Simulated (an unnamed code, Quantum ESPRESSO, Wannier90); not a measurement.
# straight chain of alternating Cu and O, spacing 1.62 Å: Wannier functions and conductance, part 2 of 5

Wanted: localised orbitals and the quantum conductance of this wire: straight chain of alternating Cu and O, spacing 1.62 Å.

Quantum ESPRESSO 7.5 and Wannier90 3.1.0; plane-wave DFT, PBE, GBRV ultrasoft pseudopotentials; cross-check by the unnamed code with PAW datasets.

So far. Step 2 (SCF with pw.x): The run needed 12 iterations to bring the estimated error under 1e-07 Ry.

## 4. Neighbour list from wannier90 -pp

Level of this step: maximally localised Wannier functions and ballistic conductance; plane-wave DFT, PBE, GBRV ultrasoft pseudopotentials (Wannier90).

The .win file sets projections and windows: states in the frozen window are kept exactly, the outer window gives room to disentangle.

Contents of wan.win:

```
num_wann = 10
num_bands = 28
num_iter = 200
num_print_cycles = 20
conv_tol = 1e-8
conv_window = 5
guiding_centres = true
dis_num_iter = 1500
dis_conv_tol = 1e-8
dis_win_min = -14.7742
dis_win_max = 5.2258
dis_froz_max = -2.2742
search_shells = 120
fermi_energy = -3.7742

transport = true
transport_mode = bulk
one_dim_axis = z
dist_cutoff = 19.36
dist_cutoff_mode = one_dim
tran_win_min = -4.0
tran_win_max = 2.0
tran_energy_step = 0.02

bands_plot = true
bands_num_points = 96
begin kpoint_path
G 0.0 0.0 0.0 Z 0.0 0.0 0.5
end kpoint_path

begin projections
Cu:s;d
O:s;p
end projections

begin unit_cell_cart
ang
  8.0000000000 0.0000000000 0.0000000000
  0.0000000000 8.0000000000 0.0000000000
  0.0000000000 0.0000000000 3.2428000000
end unit_cell_cart

begin atoms_frac
  Cu 0.0000000000 0.0000000000 0.0000000000
  O  0.0000000000 0.0000000000 0.5000000000
end atoms_frac

mp_grid = 1 1 12
begin kpoints
  0.0 0.0 0.0000000000
  0.0 0.0 0.0833333333
  0.0 0.0 0.1666666667
  0.0 0.0 0.2500000000
  0.0 0.0 0.3333333333
  0.0 0.0 0.4166666667
  0.0 0.0 0.5000000000
  0.0 0.0 0.5833333333
  0.0 0.0 0.6666666667
  0.0 0.0 0.7500000000
  0.0 0.0 0.8333333333
  0.0 0.0 0.9166666667
end kpoints
```

The run is started by

```
OMP_NUM_THREADS=1 wannier90.x -pp wan > wan.pp.log
```

What it wrote:

```text
+---------------------------------------------------+
             |                                                   |
             |                   WANNIER90                       |
             |                                                   |
             +---------------------------------------------------+
             |                                                   |
             |        Welcome to the Maximally-Localized         |
             |        Generalized Wannier Functions code         |
             |                             |
             |                                                   |
             |                                                   |
             |  Wannier90 Developer Group:                       |
             |    Giovanni Pizzi    (EPFL)                       |
             |    Valerio Vitale    (Cambridge)                  |
             |    David Vanderbilt  (Rutgers University)         |
             |    Nicola Marzari    (EPFL)                       |
             |    Ivo Souza         (Universidad del Pais Vasco) |
             |    Arash A. Mostofi  (Imperial College London)    |
             |    Jonathan R. Yates (University of Oxford)       |
             |                                                   |
             |  For the full list of Wannier90 3.x authors,      |
             |  please check the code documentation and the      |
             |  README on the GitHub page of the code            |
             |                                                   |
             |                                                   |
             |  Please cite                                      |
             |                                                   |
             |  [ref] "Wannier90 as a community code:            |
             |        new features and applications",            |
             |        G. Pizzi et al., J. Phys. Cond. Matt. 32,  |
             |        165902 (2020).                             |
             |            |
             |                                                   |
             |  in any publications arising from the use of      |
             |  this code. For the method please cite            |
             |                                                   |
             |  [ref] "Maximally Localized Generalised Wannier   |
             |         Functions for Composite Energy Bands"     |
             |         N. Marzari and D. Vanderbilt              |
             |         Phys. Rev. B 56 12847 (1997)              |
             |                                                   |
             |  [ref] "Maximally Localized Wannier Functions     |
             |         for Entangled Energy Bands"               |
             |         I. Souza, N. Marzari and D. Vanderbilt    |
             |         Phys. Rev. B 65 035109 (2001)             |
             |                                                   |
             |                                                   |
             | Copyright (c) 1996-2020                           |
             |        The Wannier90 Developer Group and          |
             |        individual contributors                    |
             |                                                   |
             |      Release: 3.1.0        5th March    2020      |
             |                                                   |
             | This program is free software; you can            |
             | redistribute it and/or modify it under the terms  |
             | of the GNU General Public License as published by |
             | the Free Software Foundation; either version 2 of |
             | the License, or (at your option) any later version|
             |                                                   |
             | This program is distributed in the hope that it   |
             | will be useful, but WITHOUT ANY WARRANTY; without |
             | even the implied warranty of MERCHANTABILITY or   |
             | FITNESS FOR A PARTICULAR PURPOSE. See the GNU     |
             | General Public License for more details.          |
             |                                                   |
             | You should have received a copy of the GNU General|
             | Public License along with this program; if not,   |
             | write to the Free Software Foundation, Inc.,      |
             | 675 Mass Ave, Cambridge, MA 02139, USA.           |
             |                                                   |
             +---------------------------------------------------+
[date or host left out]
             +---------------------------------------------------+

 ******************************************************************************
 * -> Using CODATA 2006 constant values                                       *
 *    (                      *
 * -> Using Bohr value from CODATA                                            *
 ******************************************************************************

 Running in serial (with parallel executable)

                                    ------
                                    SYSTEM
                                    ------

                              Lattice Vectors (Ang)
                    a_1     8.000000   0.000000   0.000000
                    a_2     0.000000   8.000000   0.000000
                    a_3     0.000000   0.000000   3.242800

                   Unit Cell Volume:     207.53920  (Ang^3)

                        Reciprocal-Space Vectors (Ang^-1)
                    b_1     0.785398   0.000000   0.000000
                    b_2     0.000000   0.785398   0.000000
                    b_3     0.000000   0.000000   1.937580

 *----------------------------------------------------------------------------*
 |   Site       Fractional Coordinate          Cartesian Coordinate (Ang)     |
 +----------------------------------------------------------------------------+
 | Cu   1   0.00000   0.00000   0.00000   |    0.00000   0.00000   0.00000    |
 | O    1   0.00000   0.00000   0.50000   |    0.00000   0.00000   1.62140    |
 *----------------------------------------------------------------------------*
                                ------------
                                K-POINT GRID
                                ------------

             Grid size =  1 x  1 x 12      Total points =   12

 *---------------------------------- MAIN ------------------------------------*
 |  Number of Wannier Functions               :                10             |
[...]
|  Write on-site energies <0n|H|0n> to file  :                 F             |
 |  Use guiding centre to control phases      :                 T             |
 |  Use phases for initial projections        :                 F             |
 |  Iterations before starting guiding centres:                 0             |
 |  Iterations between using guiding centres  :                 1             |
 *----------------------------------------------------------------------------*
 *------------------------------- DISENTANGLE --------------------------------*
 |  Using band disentanglement                :                 T             |
 |  Total number of iterations                :              1500             |
 |  Mixing ratio                              :             0.500             |
 |  Convergence tolerence                     :         1.000E-08             |
 |  Convergence window                        :                 3             |
 *----------------------------------------------------------------------------*
 *-------------------------------- PLOTTING ----------------------------------*
 |  Plotting interpolated bandstructure       :                 T             |
 |   Number of K-path sections                :                 1             |
 |   Divisions along first K-path section     :                96             |
 |   Output format                            :           gnuplot             |
 |   Output mode                              :               s-k             |
 *----------------------------------------------------------------------------*
 |   K-space path sections:                                                   |
 |    From: G       0.000  0.000  0.000     To: Z       0.000  0.000  0.500   |
 *----------------------------------------------------------------------------*
 *------------------------------- TRANSPORT ----------------------------------*
 |  Transport mode                            :              bulk             |
 |   Hamiltonian from external files          :                 F             |
 |   System extended in                       :                 z             |
 |   Centre of the unit cell to which WF are translated (fract. coords):      |
 |                                       0.000000,    0.000000,    0.000000   |
 |  Fermi energy (eV)                         :            -3.774             |
 *----------------------------------------------------------------------------*

 *---------------------------------- K-MESH ----------------------------------*
 +----------------------------------------------------------------------------+
 |                    Distance to Nearest-Neighbour Shells                    |
 |                    ------------------------------------                    |
 |          Shell             Distance (Ang^-1)          Multiplicity         |
 |          -----             -----------------          ------------         |
 |             1                   0.161465                      2            |
 |             2                   0.322930                      2            |
 |             3                   0.484395                      2            |
 |             4                   0.645860                      2            |
 |             5                   0.785398                      4            |
 |             6                   0.801824                      8            |
 |             7                   0.807325                      2            |
 |             8                   0.849196                      8            |
 |             9                   0.922762                      8            |
 |            10                   0.968790                      2            |
 |            11                   1.016851                      8            |
 |            12                   1.110721                      4            |
 |            13                   1.122395                      8            |
 |            14                   1.126332                      8            |
 |            15                   1.130255                      2            |
 |            16                   1.156713                      8            |
[...]
|           113                   2.844185                      8            |
 |           114                   2.850147                     16            |
 |           115                   2.855058                      8            |
 |           116                   2.856352                      8            |
 |           117                   2.862544                     16            |
 |           118                   2.872924                     16            |
 |           119                   2.877542                     16            |
 |           120                   2.886757                      8            |
 +----------------------------------------------------------------------------+
 | The b-vectors are chosen automatically                                     |
 | The following shells are used:   1,  5                                     |
 +----------------------------------------------------------------------------+
 |                        Shell   # Nearest-Neighbours                        |
 |                        -----   --------------------                        |
 |                          1               2                                 |
 |                          5               4                                 |
 +----------------------------------------------------------------------------+
 | Completeness relation is fully satisfied [Eq. (B1), PRB 56, 12847 (1997)]  |
 +----------------------------------------------------------------------------+
 |                  b_k Vectors (Ang^-1) and Weights (Ang^2)                  |
 |                  ----------------------------------------                  |
 |            No.         b_k(x)      b_k(y)      b_k(z)        w_b           |
 |            ---        --------------------------------     --------        |
 |             1         0.000000    0.000000    0.161465    19.178432        |
 |             2         0.000000    0.000000   -0.161465    19.178432        |
 |             3         0.785398    0.000000    0.000000     0.810569        |
 |             4         0.000000    0.785398    0.000000     0.810569        |
 |             5         0.000000   -0.785398    0.000000     0.810569        |
 |             6        -0.785398    0.000000    0.000000     0.810569        |
 +----------------------------------------------------------------------------+
 |                           b_k Directions (Ang^-1)                          |
 |                           -----------------------                          |
 |            No.           x           y           z                         |
 |            ---        --------------------------------                     |
 |             1         0.000000    0.000000    0.161465                     |
 |             2         0.785398    0.000000    0.000000                     |
 |             3         0.000000    0.785398    0.000000                     |
 +----------------------------------------------------------------------------+

 *============================================================================*

 Starting a new Wannier90 calculation ...

 Exiting... wan.nnkp written.
```

Hardware: 1 MPI rank of Arm Neoverse V2, shared host.

## 5. Overlaps and projections

pw2wannier90.x computes the overlaps between neighbouring k-points and the projections.

Contents of wan.p2w.in:

```
&inputpp
  prefix = 'nscf'
  outdir = './out'
  seedname = 'wan'
  write_mmn = .true.
  write_amn = .true.
  write_unk = .false.
/
```

The run is started by

```
OMP_NUM_THREADS=1 mpirun -n 2 pw2wannier90.x -in wan.p2w.in > wan.p2w.out
```

What it wrote:

```text
[banner, memory and clock lines left out]
Program PW2WANNIER v.7.5 starts

          URL

     Reading nscf_save data

     ./out/nscf.save/

     IMPORTANT: XC functional enforced from input :
     Exchange-correlation= PBE
                           (   1   4   3   4   0   0   0)
     Any further DFT definition will be discarded
     Please, verify this is what you really want

     Check: negative core charge=   -0.000001

     negative rho (up, down):  1.048E-04 0.000E+00
     Reading collected, re-writing distributed wavefunctions

      Spin CASE ( default = unpolarized )

  Wannier mode is: standalone

  -----------------
  *** Reading nnkp
  -----------------

  Checking info from wannier.nnkp file

  - Real lattice is ok
  - Reciprocal lattice is ok
  - K-points are ok
  - Number of wannier functions is ok ( 10)
  - All guiding functions are given

  Projections:
    0.000000    0.000000    0.000000  0  1  1    1.000000
    0.000000    0.000000    0.000000  2  1  1    1.000000
    0.000000    0.000000    0.000000  2  2  1    1.000000
    0.000000    0.000000    0.000000  2  3  1    1.000000
    0.000000    0.000000    0.000000  2  4  1    1.000000
    0.000000    0.000000    0.000000  2  5  1    1.000000
    0.000000    0.000000    0.202675  0  1  1    1.000000
    0.000000    0.000000    0.202675  1  1  1    1.000000
    0.000000    0.000000    0.202675  1  2  1    1.000000
    0.000000    0.000000    0.202675  1  3  1    1.000000

  Reading data about k-point neighbours

  All neighbours are found

  Opening pp-files

  *** Compute  A projections

  Number of local k points =       12
       1       2       3       4       5       6       7       8       9      10
      11      12
  AMN calculated

  ---------------
  *** Compute  M
  ---------------

  Number of local k points =       12
       1       2       3       4       5       6       7       8       9      10
      11      12
  MMN calculated

  *** Orbital terms are not computed

  *** SHC terms are not computed

  ----------------
  *** Write bands
  ----------------

  *** Plot info is not printed

  *** Parity info is not printed

  ------------
  *** Stop pp
  ------------

     Internal routines:
```

[end of part 2 of 5]

[Logs are printed without paths, hosts, clocks, repeated set-up lines and the standing remarks that a program may print on its own settings, such as how far it seeks lower states.]

[Hosts, paths, dates, database ids (printed as entryN), source tags and the programs' standing remarks are cut or masked in the printed files.]

[Maps of the electrostatic potential energy from the unnamed code leave out the sawtooth potential of an applied field or a dipole correction, so their vacuum need not be flat; planar profiles and work functions include it.]
